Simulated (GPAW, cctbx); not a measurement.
# What do these deviations say about the bonding?

Tl2Cr4Cd, I-42m (no. 121), a = 5.6914 Å, b = 5.6914 Å, c = 11.3341 Å, α = 90.00°, β = 90.00°, γ = 90.00°.

| atom | mult. | x | y | z |
| --- | --- | --- | --- | --- |
| Tl1 | 4 | 1/2 | 0 | 1/4 |
| Cd1 | 2 | 0 | 0 | 0 |
| Cr1 | 8 | 0.8199 | 0.1801 | 0.4165 |

The cell comes from substitution in a known structure type and wasn't matched to any measured phase.

Absolute values of the static structure factors of the conventional cell from DFT (PBE, GPAW) against free spherical atoms, in electrons:

```
hkl  d (Å)  free atoms  crystal
002  5.667      131.05   131.05
101  5.086       25.71    25.47
110  4.024      182.62   182.70
112  3.281      404.65   404.30
103  3.148       83.01    82.64
200  2.846      266.84   267.18
004  2.833      287.07   287.09
202  2.543      244.63   243.91
211  2.483      122.55   121.77
114  2.317      229.77   228.88
```

**Question.** Which way does charge move, and which reflections show it best?

Project each element's phase sum on the total phase. At low angle |F| should rise if density moves to atoms that scatter in phase and fall if it moves to atoms that scatter against it.

| hkl | Tl in phase | Cd in phase | Cr in phase | change (e) | (%) |
| --- | --- | --- | --- | --- | --- |
| 002 | +4.0 | -2.0 | -4.0 | +0.01 | 0.0 |
| 101 | 0.0 | +2.0 | -2.9 | -0.24 | -0.9 |
| 110 | +4.0 | -2.0 | -1.4 | +0.07 | 0.0 |
| 112 | +3.8 | +1.9 | +2.3 | -0.35 | -0.1 |
| 103 | 0.0 | +2.0 | 0.0 | -0.37 | -0.4 |
| 200 | +4.0 | +2.0 | -5.1 | +0.34 | +0.1 |
| 004 | +4.0 | +2.0 | -4.0 | +0.02 | 0.0 |
| 202 | +4.0 | -2.0 | +2.5 | -0.72 | -0.3 |

Low-angle reflections that set elements apart and change by more than 0.05 e: 101, 110, 112, 103, 200 and 202. The real-space density gives Voronoi charges Tl -0.02, Cd +0.09, Cr -0.01 e. The signs that these charges predict hold for 101, 110, 112 and 103 and fail for 200 and 202, so the simple rule can't give the direction here. The reflections see the density near the nuclei and the atoms' change of size and shape; Voronoi cells count what crosses the midplanes.

Measured cost of the runs behind these results (Tl2Cr4Cd), on shared hosts:

| program | run | level | atoms | k-mesh | cutoff | hardware | wall time |
| --- | --- | --- | --- | --- | --- | --- | --- |
| GPAW | relaxation | PBE, spin-polarised | 7 | 4×4×4 | 570 eV | 4 MPI ranks of Arm Neoverse V1 | 15 min |
| GPAW | SCF and density | PBE, spin-polarised | 7 | 5×5×5 | 450 eV | 4 MPI ranks of Arm Neoverse V1 | 97 s |
| cctbx | structure factors | – | – | – | – | 1 thread of Arm Neoverse V1 | 0.32 s |

Each time is that of one step. Some steps read the files of earlier runs, which need not all be listed here.

[Outputs are excerpts: Python notices, other lines and further rows are left out; steps that failed or that the build refused (PBEsol, TPSS) are not shown.]

[Logs are printed without paths, hosts, clocks, repeated set-up lines and the standing remarks that a program may print on its own settings, such as how far it seeks lower states.]
